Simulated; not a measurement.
**Charge state 0 of Sb_Si in SiC (F-43m)**

Wanted: the geometry of Sb_Si at charge 0 in SiC (F-43m), and the states that it brings. We take a cell of 54 host atoms with 1 Si taken out and 1 Sb put in.

Program: an electronic-structure code. Level of theory: plane-wave PAW DFT, r2SCAN, HSE06 and PBE0; relaxation and single points of a defect supercell. Results are calculated unless marked as measured.

Report form: the programs' logs are mostly left out.

In doubt: a hybrid run on one k-point (step 3), which bears on gaps, levels and energies.

**1. Set-up**

The cell holds 54 atoms: 26 Si, 27 C and 1 Sb. Cell: a = 9.242 Å, b = 9.242 Å, c = 9.242 Å, α = 60.0°, β = 60.0°, γ = 60.0°. It derives from SiC (space group F-43m). Nearest the centre at fractional (0.333, 0.667, 0.667): Sb35 at 0.00 Å, C30 at 1.89 Å, C34 at 1.89 Å, C36 at 1.89 Å, C18 at 1.89 Å, Si25 at 3.08 Å, Si23 at 3.08 Å, Si13 at 3.08 Å.

As a file:

```xyz
54
Lattice="0.0000 6.5349 6.5349 6.5349 0.0000 6.5349 6.5349 6.5349 0.0000" Properties=species:S:1:pos:R:3 pbc="T T T"
Si    0.0000    0.0000    0.0000
C     1.0891    1.0891    1.0891
Si    2.1783    2.1783    0.0000
C     3.2674    3.2674    1.0891
Si    4.3566    4.3566    0.0000
C     5.4457    5.4457    1.0891
Si    2.1783    0.0000    2.1783
C     3.2674    1.0891    3.2674
Si    4.3566    2.1783    2.1783
C     5.4457    3.2674    3.2674
Si    6.5349    4.3566    2.1783
C     7.6240    5.4457    3.2674
Si    4.3566    0.0000    4.3566
C     5.4457    1.0891    5.4457
Si    6.5349    2.1783    4.3566
C     7.6240    3.2674    5.4457
Si    8.7132    4.3566    4.3566
C     9.8023    5.4457    5.4457
Si    0.0000    2.1783    2.1783
C     1.0891    3.2674    3.2674
Si    2.1783    4.3566    2.1783
C     3.2674    5.4457    3.2674
Si    4.3566    6.5349    2.1783
C     5.4457    7.6240    3.2674
Si    2.1783    2.1783    4.3566
C     3.2674    3.2674    5.4457
Si    4.3566    4.3566    4.3566
C     5.4457    5.4457    5.4457
Si    6.5349    6.5349    4.3566
C     7.6240    7.6240    5.4457
Si    4.3566    2.1783    6.5349
C     5.4457    3.2674    7.6240
Si    6.5349    4.3566    6.5349
C     7.6240    5.4457    7.6240
Sb    8.7132    6.5349    6.5349
C     9.8023    7.6240    7.6240
Si    0.0000    4.3566    4.3566
C     1.0891    5.4457    5.4457
Si    2.1783    6.5349    4.3566
C     3.2674    7.6240    5.4457
Si    4.3566    8.7132    4.3566
C     5.4457    9.8023    5.4457
Si    2.1783    4.3566    6.5349
C     3.2674    5.4457    7.6240
Si    4.3566    6.5349    6.5349
C     5.4457    7.6240    7.6240
Si    6.5349    8.7132    6.5349
C     7.6240    9.8023    7.6240
Si    4.3566    4.3566    8.7132
C     5.4457    5.4457    9.8023
Si    6.5349    6.5349    8.7132
C     7.6240    7.6240    9.8023
Si    8.7132    8.7132    8.7132
C     9.8023    9.8023    9.8023
```

Known beforehand: the electronic dielectric constant, 7.06, and the static one, 10.43, computed on the host (DFPT, PBEsol, on the r2SCAN cell), and a cell off the functional's own equilibrium shifts the ionic part.

The cell's shortest repeat is 9.2 Å.

The total moment is held at 1 μB.

**2. Relaxing the atoms, r2SCAN**

Each atom starts 0.05 Å or so off its site in a random direction: a symmetric start keeps its symmetry, and would miss off-centre moves and Jahn–Teller distortions. Forces are taken on a 2×2×2 shifted mesh. The electron count is odd, so at least one spin is unpaired; this run locks the moment at 1 μB.

q0_M1.relax/input.yaml

```yaml
crystal:
  lattice:
    - [0.0, 2.17829624, 2.17829624]
    - [2.17829624, 0.0, 2.17829624]
    - [2.17829624, 2.17829624, 0.0]
  atoms:
    - { symbol: Si, position: [0.0, 0.0, 0.0] }
    - { symbol: C, position: [0.25, 0.25, 0.25] }
  supercell: [3, 3, 3]
  defects: [{ substitution: { at: 34, symbol: Sb } }]
basis:
  ecutwfc: 500
  xc_grid: 2
hamiltonian:
  xc: r2scan
  pseudopotentials: { kind: paw, paw: { folder: soft_1 } }
kpoints:
  mp_grid: { grid: [2, 2, 2], shift: [0.5, 0.5, 0.5] }
magnetization:
  spin_polarized: true
  initial_magnetization: 1
  spin_locking: { lock_magnetization: hard }
scf:
  occupations: { method: fixed }
  max_iter: 60
output:
  forces: true
  charged_corrections:
    epsilon: 7.06
    static_epsilon: 10.43
    defect_position: [0.333333, 0.666667, 0.666667]
relax:
  f_tol: 0.02
  max_steps: 60
  random_displacement: { amplitude: 0.05, seed: 6457 }
checkpoint:
  write: "../q0_M1.relax.run"
  compress: false
  write_wavefunctions: true
  write_every: 100000
```

Launch:

```console
dft run input.yaml --threads 8 --pin off --max-ram 18841MiB --backend cpu --events-out ev --progress --plain --runs-dir out
```

The job ended after 2 min (8 threads of Arm Neoverse V2, shared host; peak memory 5.1 GiB; 16 min of CPU time).

Step by step:

```tsv
step	energy less that of the first step (eV)	largest force component (eV/Å)
1	0.0000	5.7239
2	-3.1638	1.4268
3	-3.6251	0.0860
4	-3.6262	0.0143
5	-3.6262	0.0143
```

The atoms that moved most (Å, from the sites as typed, ahead of the random displacement, the mean shift of all atoms taken out):

```tsv
atom	dx	dy	dz	length
C30	-0.094	0.096	-0.094	0.164
C18	0.097	-0.094	-0.094	0.164
C34	-0.094	-0.094	0.096	0.164
C36	0.091	0.091	0.091	0.157
Si21	0.007	-0.031	0.032	0.045
Si51	-0.030	0.007	0.032	0.045
Si47	-0.030	0.032	0.006	0.044
Si5	0.032	-0.030	0.006	0.044
```

The largest force component ends at 0.0143 eV/Å, within the tolerance of 0.02 eV/Å. The energy fell by 3.63 eV, counted from the randomly displaced start.

Neighbours of Sb35 at the end:

```tsv
atom	distance (Å)
C34	2.048
C30	2.048
C18	2.048
C36	2.052
Si17	3.115
Si29	3.115
Si33	3.115
Si13	3.124
Si25	3.124
Si47	3.125
Si5	3.125
Si51	3.125
Si21	3.125
Si31	3.131
Si53	3.131
Si23	3.131
```

**3. Relaxation, HSE06**

A change of functional changes the forces, most of all where a carrier localises, so the structure is relaxed again under HSE06.

The sampling is now one point at (¼, ¼, ¼).

q0_M1.hrelax/input.yaml

```yaml
crystal:
  checkpoint: "../q0_M1.relax.run"
  host: checkpoint
basis:
  ecutwfc: 420
  xc_grid: 2
hamiltonian:
  xc: hse06
  pseudopotentials: { kind: paw, paw: { folder: soft_1 } }
kpoints:
  mp_grid: { grid: [1, 1, 1], shift: [0.25, 0.25, 0.25] }
magnetization:
  spin_polarized: true
  initial_magnetization: 1
  spin_locking: { lock_magnetization: hard }
scf:
  occupations: { method: fixed }
  max_iter: 60
output:
  forces: true
  charged_corrections:
    epsilon: 7.06
    static_epsilon: 10.43
    defect_position: [0.333333, 0.666667, 0.666667]
relax:
  f_tol: 0.03
  max_steps: 40
  escape_saddle: false
checkpoint:
  write: "../q0_M1.hrelax.run"
  compress: false
  write_wavefunctions: true
  write_every: 100000
```

The job ended after 3.4 min (8 threads; peak memory 2 GiB; 25 min of CPU time).

Step by step:

```tsv
step	energy less that of the first step (eV)	largest force component (eV/Å)
1	0.0000	0.2674
2	-0.0209	0.1316
3	-0.0247	0.0396
4	-0.0251	0.0050
```

The atoms that moved most (Å):

```tsv
atom	dx	dy	dz	length
Sb35	-0.009	-0.009	-0.009	0.015
Si29	0.004	-0.011	0.005	0.013
Si17	-0.011	0.004	0.005	0.013
Si33	0.005	0.005	-0.011	0.012
Si9	-0.006	-0.006	-0.006	0.011
Si37	-0.006	-0.006	-0.006	0.010
Si19	-0.008	0.004	0.004	0.009
Si49	0.004	-0.007	0.004	0.009
```

The largest force component ends at 0.0050 eV/Å, within the tolerance of 0.03 eV/Å. The energy fell by 0.03 eV.

Neighbours of Sb35 at the end:

```tsv
atom	distance (Å)
C30	2.039
C34	2.039
C18	2.039
C36	2.065
Si17	3.097
Si33	3.097
Si29	3.097
Si51	3.124
Si47	3.124
Si13	3.124
Si5	3.124
Si25	3.124
Si21	3.124
Si53	3.144
Si23	3.144
Si31	3.144
```

**4. Single point on the relaxed structure**

The relaxed structure is kept and the sampling changed to a 2×2×2 shifted mesh. This run also reports how far each state near the gap is spread, and the spin density at the nuclei.

The sampling is now a 2×2×2 shifted mesh.

q0_M1.hyb/input.yaml

```yaml
crystal:
  checkpoint: "../q0_M1.hrelax.run"
  host: checkpoint
basis:
  ecutwfc: 420
  xc_grid: 2
hamiltonian:
  xc: hse06
  pseudopotentials: { kind: paw, paw: { folder: soft_1 } }
kpoints:
  mp_grid: { grid: [2, 2, 2], shift: [0.5, 0.5, 0.5] }
magnetization:
  spin_polarized: true
  initial_magnetization: 1
  spin_locking: { lock_magnetization: hard }
scf:
  occupations: { method: fixed }
  max_iter: 60
output:
  forces: true
  charged_corrections:
    epsilon: 7.06
    static_epsilon: 10.43
    defect_position: [0.333333, 0.666667, 0.666667]
  eigenvalues: true
  eigenstates: { localisation: true }
  populations: true
  efg: {}
  write_density: true
  write_potential: true
  volumetric_format: npy
checkpoint:
  read: "../q0_M1.hrelax.run"
  write: "../q0_M1.hyb.run"
  compress: false
  write_wavefunctions: false
  write_every: 100000
```

The job ended after 2.9 min (8 threads; peak memory 4.9 GiB; 21 min of CPU time).

Under HSE06 at a 2×2×2 shifted mesh the largest force component on this structure is 0.30 eV/Å, so it isn't at rest in these settings.

States next to the filling edge at the first k-point, on the run's own zero (eigenstates.tsv). The participation number counts the atoms that a state is spread over, of 54; bands count from 0.

```tsv
spin	band	energy (eV)	occupation	participation	largest share on	share
down	107	8.339	1.00	37.6	C16	0.06
down	108	8.488	1.00	41.4	C38	0.04
down	109	8.559	1.00	41.7	C10	0.04
down	110	8.559	1.00	41.7	C10	0.04
down	111	9.113	1.00	40.8	C44	0.03
down	112	9.113	1.00	40.8	C40	0.03
down	113	12.541	0.00	48.7	Sb35	0.04
down	114	12.689	0.00	50.0	Sb35	0.03
down	115	12.689	0.00	50.0	Sb35	0.03
down	116	13.294	0.00	47.9	Sb35	0.05
down	117	13.437	0.00	49.8	Sb35	0.03
up	108	8.472	1.00	41.3	C38	0.04
up	109	8.555	1.00	41.7	C10	0.04
up	110	8.555	1.00	41.7	C10	0.04
up	111	9.108	1.00	40.8	C40	0.03
up	112	9.108	1.00	40.8	C44	0.03
up	113	12.265	1.00	48.2	Sb35	0.04
up	114	12.531	0.00	49.9	Sb35	0.03
up	115	12.531	0.00	49.9	Sb35	0.03
up	116	13.086	0.00	47.4	Sb35	0.05
up	117	13.302	0.00	49.5	Sb35	0.04
up	118	13.302	0.00	49.5	Sb35	0.04
```

Löwdin populations of the atoms near the centre, and their excess over far atoms of the same element, which can also hold differences between inequivalent host sites (the log counts sites from 0):

```tsv
atom	distance from the centre (Å)	electrons	excess
Sb35	0.02	13.444	-
C34	2.04	4.981	0.018
C18	2.04	4.981	0.018
C36	2.05	4.979	0.017
C30	2.05	4.981	0.018
Si33	3.11	2.975	0.004
Si17	3.11	2.975	0.004
Si29	3.12	2.975	0.004
```

The largest moments in the atoms' spheres: C36 0.01, Sb35 0.01, Si9 0.00, Si17 0.00, Si29 0.00, Si33 0.00 μB.

Isotropic hyperfine couplings from the contact spin densities (Fermi contact term with core polarisation, no dipolar part), the largest:

```tsv
atom	isotope	distance from the centre (Å)	contact spin density (e/Å³)	A (MHz)
C36	13C	2.05	0.251	41.8
Sb35	121Sb	0.02	0.225	36.0
C18	13C	2.04	0.190	31.6
C30	13C	2.05	0.190	31.6
C34	13C	2.04	0.190	31.6
C10	13C	5.65	0.175	29.2
C38	13C	5.66	0.165	27.4
C4	13C	3.60	0.131	21.8
C8	13C	3.61	0.131	21.8
C46	13C	3.61	0.131	21.8
```

Spin density in the ac plane at fractional y = 0.667, through the centre, with atoms of Si and Sb within 0.45 Å of it.

Ten even steps from '_' (-0.07 × 1e-2 e/Å³) to '@' (1.17 × 1e-2 e/Å³), each cell a mean:
```
....--------====::....::::::----::......::::::----::
....::==========--..__::::--------::....::--------::
..__..--========--..__..::::------::......::::::::::
......::----==--::........::::--::::..__..::::::::::
......::::::::::::..::::....::::::....__......::::::
........____..........::::..__..::..__________..::::
..____....__..::::..__..::..____....____..______....
__....::------::==--......::::::......::::::::::....
....--++**####==::--....::----==--....--==========--
....--++##%%@@%%==::....--========::..::==++++++++==
::__..--**%%@@@@**::__..::========--..__::==========
::____..--**####++::____::--======::..__..::--------
..______..--++**==::__..::::--====::..____..::::--::
..__________::==--..__..::..::----::__________..::..
______________....____......__......______________..
______....::::....__..............____....::::......
......::::--====::....::::::::::::....::----------::
..__..::--====++--....::::::::----::..::==========--
..____::--======--..__..::::::----::....--========--
::____..::==++==--::____..::::--::::..__..--======--
::______..--==++==::____....::::::::..____..--====--
..________..::==--::______....::::::....____..::----
..____________......____....__..............____....
__....::::::::....__........::....__................
```
Columns run along a (9.2 Å), rows up along c (9.2 Å). Atoms in or near the plane, at fractional coordinates: Si at (0.00, 0.01), Si at (0.00, 0.33), Si at (0.00, 0.67), Si at (0.33, 0.01), Si at (0.33, 0.33), Sb at (0.33, 0.67), Si at (0.67, 0.00), Si at (0.67, 0.33), Si at (0.67, 0.67).

Valence density in the ac plane at fractional y = 0.667, through the centre, with atoms of Si and Sb within 0.45 Å of it. It is the smooth field of the valence electrons, not physical close to the nuclei.

Ten steps, logarithmic in the rise over the least value, from '0' (0 e/Å³) to '9' (13 e/Å³), each cell a mean:
```
11211111111211121111211121
22210001222210001222210012
33321000133321001233210001
33332101123332101234321001
34433222223443211234432112
33443345543344322234443322
23333358874333331133333321
02222358997422221012322320
11211136998521111111211121
22210013677420001222210012
33321001244321001233210001
23432100123321001234321001
23443211223332211234432111
23444322233443321234443322
23333332123343331133333321
02222222012333321012322321
11221121111221121111211121
22210001222210011222210012
23321001233320001233310001
23432101234331001234321001
23443211234443211234432211
33444322234444321234443322
23333332123333331133333321
02222222012322221012322320
```
Columns run along a (9.2 Å), rows up along c (9.2 Å). Atoms in or near the plane, at fractional coordinates: Si at (0.00, 0.01), Si at (0.00, 0.33), Si at (0.00, 0.67), Si at (0.33, 0.01), Si at (0.33, 0.33), Sb at (0.33, 0.67), Si at (0.67, 0.00), Si at (0.67, 0.33), Si at (0.67, 0.67).

Electrostatic potential energy in the ac plane at fractional y = 0.667, through the centre, with atoms of Si and Sb within 0.45 Å of it. With pseudopotentials it is smooth inside the atoms' cores, unlike the true potential.

Ten even steps from '0' (-27 eV) to '9' (11 eV), each cell a mean:
```
31289983130489961330699841
21479998411589996211699985
87789999877899999876899999
98899999998899999988899999
97678866788678988986589888
67778621147768853477568643
14788600003788720126788501
51589710000489831632799614
41279850000179971330599841
11379985100169996311589984
76789998643579999866899998
98889999987889999988899999
98668988898789988986589888
67657853478668853577568733
14778830126778720126788501
61589841641799831632799614
41279972240489961330599841
11379997311589996211589985
76789999866799999866799999
98889999998899999988899999
98668988897579988986589888
57657852367558743577568622
14788830115888710127888401
61589951651699822722899615
```
Columns run along a (9.2 Å; values clipped at the 3rd and 97th percentile), rows up along c (9.2 Å). Atoms in or near the plane, at fractional coordinates: Si at (0.00, 0.01), Si at (0.00, 0.33), Si at (0.00, 0.67), Si at (0.33, 0.01), Si at (0.33, 0.33), Sb at (0.33, 0.67), Si at (0.67, 0.00), Si at (0.67, 0.33), Si at (0.67, 0.67).

**5. Single point on the relaxed structure, PBE0**

PBE0 on the same structure is run to see how far the result rests on the functional.

q0_M1.hyb2/input.yaml, as its differences from q0_M1.hyb/input.yaml of step 4:

```diff
@@ -7,3 +7,3 @@
 hamiltonian:
-  xc: hse06
+  xc: pbe0
   pseudopotentials: { kind: paw, paw: { folder: soft_1 } }
@@ -25,11 +25,5 @@
   eigenvalues: true
-  eigenstates: { localisation: true }
-  populations: true
-  efg: {}
-  write_density: true
-  write_potential: true
-  volumetric_format: npy
 checkpoint:
   read: "../q0_M1.hrelax.run"
-  write: "../q0_M1.hyb.run"
+  write: "../q0_M1.hyb2.run"
   compress: false
```

Run time: 2.8 min. Hardware: 8 threads; peak memory 4.8 GiB; 21 min of CPU time.

Under PBE0 at a 2×2×2 shifted mesh the largest force component on this structure is 0.30 eV/Å, so it isn't at rest in these settings. Filled and empty levels lie 0.25 eV apart.

The largest moments in the atoms' spheres: C36 0.01, Sb35 0.01, Si9 0.00, Si33 0.00, Si29 0.00, Si17 0.00 μB.

**6. Results**

| Item | Value |
| --- | --- |
| charge | 0 |
| total moment | 1.00 μB, locked in the input |
| energy gained in the first finished relaxation of this state as set up | 3.63 eV, from the randomly displaced start |
| largest displacement from the ideal sites (HSE06) | 0.16 Å, counted against the far atoms |
| neighbours of Sb35 (HSE06) | C 2.04, C 2.04, C 2.04, C 2.07, Si 3.10, Si 3.10, Si 3.10, Si 3.12, Si 3.12, Si 3.12, Si 3.12, Si 3.12, Si 3.12, Si 3.14 Å |
| move of Sb35 off its site | 0.02 Å |
| states at the filling edge | highest filled above lowest empty |
| largest moment in an atom's sphere | 0.01 μB on C36, 2.0 Å from the centre; 1 other comes within a tenth of that |
| largest moment in an atom's sphere | 0.01 μB on C36, 2.0 Å from the centre; 1 other comes within a tenth of that |

In words: At charge 0 the cell relaxes by 3.63 eV from its start (a figure that depends in part on that start) in its first finished relaxation; after the last one (HSE06) atoms stand up to 0.16 Å from the ideal sites. The energy fell by 3.626 eV from the randomly displaced start; against the sites as typed, C30 ends farthest off, by 0.16 Å, once the mean shift is taken out. Under HSE06, first to last step the energy falls by 0.025 eV; the largest move, 0.015 Å, is that of Sb35. Under HSE06 at a 2×2×2 shifted mesh the largest force component on this structure is 0.30 eV/Å, so it isn't at rest in these settings. Under HSE06 at a 2×2×2 shifted mesh, the highest filled level lies above the lowest empty one, over k-points or spin channels, which fixed occupations don't describe. Under HSE06 the spin or a carrier reads as spread out; as far as it is, those hyperfine couplings shrink as the cell grows and aren't those of a centre alone. What this leaves open: spin–orbit coupling, which can matter with heavy atoms, is left out; the structures are those of HSE06; force components of up to 0.30 eV/Å remain in a run at the final settings.

[Logs are printed without paths, hosts, clocks, repeated set-up lines and the standing remarks that a program may print on its own settings, such as how far it seeks lower states.]

[Hosts, paths, dates, database ids (printed as entryN), source tags and the programs' standing remarks are cut or masked in the printed files.]

[A defect's name tells the site on which it was built; relaxed atoms can leave that site.]

[For some hosts the program warned that the k-mesh of the response run may be too coarse for force constants and the static dielectric constant; such warnings are not shown here.]
